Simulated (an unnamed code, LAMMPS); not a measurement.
# A ladder of settings on aqueous H3O+ and Cl-, 1.7 mol of acid per kg of water at 280 K (208 atoms), part 2 of 2

Aim: see how far forces, energy, pressure and gap of aqueous H3O+ and Cl-, 1.7 mol of acid per kg of water at 280 K (208 atoms) move when the settings change, and what each change costs. A setting counts as converged where the r.m.s. difference of forces stays under 1 % of the r.m.s. force.

unnamed code; Kohn-Sham DFT, PBE+D3(BJ), PAW (set soft_2), plane waves.

The cell: 68 O, 138 H and 2 Cl. The network of contacts between molecules at the start is that of the classical potential that made the cell. The density was typed from a rule of thumb and may lie off the real one at this temperature. Only the Γ point is sampled in the main run, in a cell whose shortest periodic width is 13 Å.

So far. Step 10 (Cutoff 350 eV): Forces differ from the reference by 9.2 meV/Å r.m.s., 1.8 % of their size, over a tolerance of 1 %; the energy by +36 meV/atom, the pressure by +0.078 GPa and the gap by -0.0096 eV. Step 11 (Functional HSE06+D3(BJ)): Forces differ from the reference by 353 meV/Å r.m.s., 68 % of their size; the pressure by -2.1 GPa and the gap by +1.9 eV. It took 8.9 min and 15 cycles; the reference's time can't be set against it, since the two runs asked for unlike analyses.

**13. What the reference run shows**

With the settings judged, the reference run is read for its physics.

Neighbours are counted within 1.21 Å (H-O).

Length of the force by element and coordination:

```tsv
element	coordination	atoms	mean length of the force (eV/Å)	spread	least	most
Cl	all	2	0.384	0.0389	0.345	0.422
H	all	138	0.925	0.320	0.268	2.33
O	all	68	0.667	0.316	0.135	1.81
O	2	66	0.637	0.266	0.135	1.38
O	3	2	1.67	0.140	1.53	1.81
```

Löwdin charges by element and coordination (they lack the spilled electrons, 0.029 e an atom on average):

```tsv
element	coordination	atoms	mean charge (e)	spread	least	most
Cl	all	2	-0.501	0.0267	-0.527	-0.474
H	all	138	0.389	0.0134	0.357	0.431
O	all	68	-0.685	0.0405	-0.736	-0.487
O	2	66	-0.691	0.0225	-0.736	-0.632
O	3	2	-0.491	0.0035	-0.494	-0.487
```

States in the cell by windows of 1 eV, zero at the Fermi level; the larger projections on atomic orbitals stand beside the total:

```tsv
from (eV)	to (eV)	total	O p	H s
-10	-9	0.1	0.1	0.0
-9	-8	13.7	9.6	3.8
-8	-7	56.1	38.4	16.5
-7	-6	63.1	43.8	18.2
-6	-5	8.5	6.1	2.2
-5	-4	28.9	22.3	3.0
-4	-3	51.4	41.4	3.9
-3	-2	54.7	46.8	2.3
-2	-1	88.4	77.8	0.6
-1	0	52.9	51.9	0.2
0	1	2.2	2.2	0.0
1	3	0.0	0.0	0.0
3	4	1.4	0.1	0.9
4	5	2.3	0.2	1.4
```

With fixed occupations the program's Fermi level is the highest filled level; weight inside the gap is the broadening of levels at its edges.

Between -22 and -10 eV lie 140 more states.

The levels nearest the highest filled one (over half full), pooled over k-points and spins:

```tsv
level less the highest filled one (eV)	occupation
-0.435	2
-0.408	2
-0.308	2
-0.178	2
-0.0237	2
0	2
3.93	0
4.91	0
5.14	0
5.28	0
5.34	0
5.44	0
```

Valence density in the bc plane at fractional x = 0.188, with atoms of H and O and Cl within 0.2 Å of it. It is the smooth field of the valence electrons, not physical close to the nuclei.

Ten steps, logarithmic in the rise over the least value, from '0' (0.0 e/Å³) to '9' (6.3 e/Å³), each cell a mean:
```
1222356432212355431001123210111111101
1222222211112467653111233211123321001
1111100000002355663112232111234432100
0000000000001122331111222101123332100
1121100000011111100000111000011222111
3565320000123322110000000000000111112
5898631001245643110000000000000000013
5898632001245543100000000000000000103
3565421000123321000000000000000000012
3222110000000000000000000000000001123
5210000000000000000000000011111123566
5210000011110000001111111234443347997
4200001233332100123444322444455347997
4210012466664211146799742333332224566
3221113576575311135899742111110101234
4432213566665310013566420000000000123
6643212345543210001233210000000000135
6532111112222221100111100000000000136
4221000010125654321111110000000111124
1100000000136898642111100000001344321
0000000101036998642110000000013688742
0000011222124675321000000000023699742
0001134544321222100000000000012456421
1112256654421122210000111110001222211
```
Columns run along b (12.8 Å), rows up along c (12.8 Å). Atoms in or near the plane, at fractional coordinates: H at (0.45, 0.89), O at (0.93, 0.49), H at (0.97, 0.42), H at (0.98, 0.55), H at (0.15, 0.98), O at (0.55, 0.40), H at (0.48, 0.43), O at (0.38, 0.15), H at (0.99, 0.25), O at (0.06, 0.69), Cl at (0.26, 0.37).

ELF in the bc plane at fractional x = 0.188, with atoms of H and O and Cl within 0.2 Å of it. It is the smooth field of the valence electrons, not physical close to the nuclei.

Ten even steps from '0' (0.00) to '9' (0.99), each cell a mean:
```
3552279743202676531000034310012100000
4663023310015888886100024200036631001
1221000000014666897102321000146531000
0000000000000112452013553100134211000
0122210000011000000002222000000011100
4677641001345421000000000000000001101
7757752002578863000000000000000000003
8856862001578873000000000000000000014
5776530000145542000000000000000000002
2121000000000000000000000001100001133
8400000000000000000000000123310035679
7400000011221000012112101555564158668
6200001356766300377666512875588258667
7200026888888620499867951454354114689
2210027885588730167746861011110000134
6654205887788720013677520000000000024
8655302578875200001232100000000000147
9732100133212320000000000000000000179
7510000000048864430023210000001111026
0000000000158757883011110000024565420
1000000100048757762000000000146876874
1000024431016886310000000000035766875
0000146666620221000000000100002566641
0110278767830112100000011110000233200
```
Columns run along b (12.8 Å), rows up along c (12.8 Å). Atoms in or near the plane, at fractional coordinates: H at (0.45, 0.89), O at (0.93, 0.49), H at (0.97, 0.42), H at (0.98, 0.55), H at (0.15, 0.98), O at (0.55, 0.40), H at (0.48, 0.43), O at (0.38, 0.15), H at (0.99, 0.25), O at (0.06, 0.69), Cl at (0.26, 0.37).

Mean Löwdin charges: Cl -0.50, H +0.39, O -0.69 e (they miss 1.1 % of the electrons, so they add up to more than the cell's charge). The largest share in the top eV of filled states is O p (99 % of the projected weight), and in the lowest eV of empty states H s (70 % of the projected weight).

**14. Local order**

Bonds and neighbours are counted at the geometry of the runs.

Density 1.03 g/cm³, 10.08 Å³ an atom.

Pair distribution functions g(r), in bins of 0.2 Å:

```tsv
r (Å)	total	H-H	H-O	H-Cl	O-O	O-Cl	Cl-Cl
0.90	2.71	0.00	6.25	0.00	0.00	0.00	0.00
1.10	2.60	0.00	6.00	0.00	0.00	0.00	0.00
1.30	0.00	0.00	0.00	0.00	0.00	0.00	0.00
1.50	0.03	0.04	0.04	0.00	0.00	0.00	0.00
1.70	1.57	2.41	1.18	0.00	0.00	0.00	0.00
1.90	0.59	0.21	1.15	0.00	0.00	0.00	0.00
2.10	0.62	0.85	0.45	3.99	0.00	0.00	0.00
2.30	0.70	1.30	0.17	4.02	0.00	0.00	0.00
2.50	0.65	1.27	0.17	0.00	0.16	0.00	0.00
2.70	0.82	0.87	0.35	0.41	2.60	0.00	0.00
2.90	0.91	0.71	0.90	0.34	1.94	0.00	0.00
3.10	1.11	0.82	1.40	0.00	1.01	5.03	0.00
3.30	1.27	0.92	1.68	0.29	1.06	2.85	0.00
3.50	1.07	1.00	1.18	1.22	0.94	0.00	0.00
3.70	1.13	1.09	1.15	3.12	0.97	0.88	0.00
3.90	1.08	1.10	1.10	0.99	0.99	0.00	0.00
4.10	1.06	1.22	0.90	0.88	1.07	1.08	0.00
4.30	0.97	0.95	1.03	0.66	0.91	0.65	0.00
4.50	0.94	1.02	0.87	0.89	0.96	0.62	0.00
4.70	0.98	1.06	0.89	1.35	0.92	1.39	0.00
4.90	0.96	0.98	0.94	0.88	0.94	1.79	0.00
5.10	1.03	1.04	0.99	0.46	1.15	1.65	0.00
5.30	0.95	0.82	1.05	0.97	1.07	1.53	0.00
5.50	0.92	0.94	0.92	1.59	0.76	0.60	0.00
5.70	1.01	0.98	1.08	1.31	0.92	0.75	0.00
5.90	1.02	1.05	1.02	0.88	0.97	0.35	0.00
6.10	1.03	1.02	1.05	0.74	1.04	1.31	0.00
6.30	1.01	1.06	0.98	0.69	1.00	0.61	0.00
```

Bonds by pair of elements; cutoffs follow the first minimum of g(r), held within bounds set by covalent radii, and pairs that aren't listed don't count as bonded:

```tsv
pair A-B	cutoff (Å)	bonds	mean length (Å)	spread (Å)	shortest (Å)	B about A	A about B
H-O	1.21	138	1	0.005	0.967	1	2.03
```

How many atoms have how many bonded neighbours:

```tsv
element	mean	0	1	2	3
Cl	0	2	0	0	0
H	1	0	138	0	0
O	2.03	0	0	66	2
```

Hydrogen bonds between water molecules (O–O under 3.5 Å, H–O···O angle under 30°):

```tsv
hydrogen bonds to other water	molecules
0	0
1	2
2	11
3	26
4	23
5	4
```

First shells of the ions:

```tsv
ion	count	shell	mean number
Cl	2	H within 2.9 A	7
```

Counting bonds as in the table, all H atoms have 1 and 97 % of O atoms have 2 bonded neighbours. The 66 water molecules hold 3.24 hydrogen bonds each to other water on average, with a mean O–O distance of 2.86 Å. Ion shells in this frame: Cl 7.0 (H within 2.9 Å).

The surroundings of Cl208, one of the 2 Cl atoms, nearest first, numbered as they follow in the input and with coordinates relative to it.

```tsv
atom	x	y	z	distance (Å)	bonds	Löwdin charge (e)	Fx	Fy	Fz (eV/Å)
Cl208	0.00	0.00	0.00	0.00	0	-0.47	0.15	-0.22	0.33
H200	0.99	1.64	-0.79	2.07	1	0.37	-0.24	0.40	-0.93
H178	-0.50	-0.06	2.06	2.12	1	0.37	-0.50	-0.38	0.28
H53	-0.40	1.92	0.96	2.18	1	0.36	-0.19	0.49	0.85
H157	1.59	-1.20	-0.89	2.18	1	0.36	0.75	-0.16	-0.88
H182	-2.18	0.00	-0.48	2.23	1	0.37	-0.87	-0.42	-0.74
H193	-0.32	-0.61	-2.18	2.29	1	0.38	-0.45	-0.17	-1.10
H50	-0.72	-2.21	0.49	2.38	1	0.39	-0.56	-0.69	0.68
H164	2.50	-0.10	1.09	2.73	1	0.39	0.93	0.67	0.75
O198	1.19	2.33	-1.48	3.00	2	-0.67	-0.04	0.12	0.05
```

The column of bonds counts only the pairs H-O within 1.21 Å; other neighbours, such as metal atoms beside each other in a compound, aren't counted, and periodic images can show an atom twice.

**15. Results**

```
free energy per atom                             : -206.5971 eV/atom
pressure                                         : -2.616 GPa
r.m.s. force component                           : 0.5215 eV/Å
gap (highest filled to lowest empty level) : 3.933 eV
wall time of the 9 DFT runs                      : 38 min
```

In words: Tightening the reference moves its forces by 1.1 % with a cutoff of 500 eV, 0.074 % with the k-mesh 2×2×2 and 0.0012 % with the preset high at the same cutoff, so it isn't converged in the basis. Of the other numerical variants, cutoff 350 eV (1.8 %), support functions high (2.4 %) and support functions medium (2.4 %) lie over 1 %. Among the changes of functional, dispersion, potentials or spin set against this reference, functional PBE0+D3(BJ) moves the forces most, by 354 meV/Å r.m.s. (68 %). At 208 atoms the fastest of the runs at a preset level, support functions medium, takes roughly 5.6 times the time of plane waves (whose run also made extra analyses, so the like-for-like ratio is larger), in 12 SCF cycles against 9. In energy the support functions at preset levels lie below plane waves at 420 eV. Their grid holds more waves than that cutoff, so part of the difference is likely the reference's own basis error. The gap changes by +2.65 eV with PBE0 (besides, the parameters of the dispersion term change with the functional).

Between filled and empty levels lie 3.93 eV (at Γ alone); a semilocal functional tends to put such gaps too low. In a disordered cell it changes from sample to sample and from frame to frame. Counting bonds as in the table, all H atoms have 1 and 97 % of O atoms have 2 bonded neighbours. The 66 water molecules hold 3.24 hydrogen bonds each to other water on average, with a mean O–O distance of 2.86 Å.

What to keep in mind: The force components of 0.52 eV/Å r.m.s. come partly from thermal motion and partly from the difference between the classical potential and DFT, above all in bond lengths inside molecules. The pressure of -2.6 GPa is that of one thermal frame, in which the classical model's bond lengths enter as well as the volume, without the kinetic term and with the strain of bonds inside molecules.

Measured cost of this study's runs, whether or not they are used above (H69ClO34, 208 atoms), on shared hosts:

| program | run | level | k-mesh | cutoff | hardware | runs | wall time |
| --- | --- | --- | --- | --- | --- | --- | --- |
| unnamed code | SCF and DOS | PBE+D3(BJ) | 1×1×1 | 420 eV | 4 threads of Intel Xeon 6975P-C (Granite Rapids) | 2 | 31 to 33 s each |
| unnamed code | SCF and DOS | PBE+D3(BJ) | 2×2×2 | 420 eV | 4 threads of Intel Xeon 6975P-C (Granite Rapids) | 1 | 4.4 min |
| unnamed code | SCF and DOS | PBE+D3(BJ), medium-accuracy support functions | 1×1×1 | 464 eV | 4 threads of Intel Xeon 6975P-C (Granite Rapids) | 1 | 2.9 min |
| unnamed code | SCF and DOS | PBE+D3(BJ) | 1×1×1 | 500 eV | 4 threads of Intel Xeon 6975P-C (Granite Rapids) | 1 | 38 s |
| unnamed code | SCF and DOS | PBE0+D3(BJ) | 1×1×1 | 420 eV | 4 threads of Intel Xeon 6975P-C (Granite Rapids) | 1 | 8.9 min |
| unnamed code | SCF and DOS | PBE+D3(BJ), high-accuracy support functions | 1×1×1 | 631 eV | 4 threads of Intel Xeon 6975P-C (Granite Rapids) | 1 | 11 min |
| unnamed code | SCF and DOS | PBE+D3(BJ) | 1×1×1 | 350 eV | 4 threads of Intel Xeon 6975P-C (Granite Rapids) | 1 | 24 s |
| unnamed code | SCF and DOS | HSE06+D3(BJ) | 1×1×1 | 420 eV | 4 threads of Intel Xeon 6975P-C (Granite Rapids) | 1 | 8.9 min |

[Logs are printed without paths, hosts, clocks, repeated set-up lines and the standing remarks that a program may print on its own settings, such as how far it seeks lower states.]

[Hosts, paths, dates, database ids (printed as entryN), source tags and the programs' standing remarks are cut or masked in the printed files.]
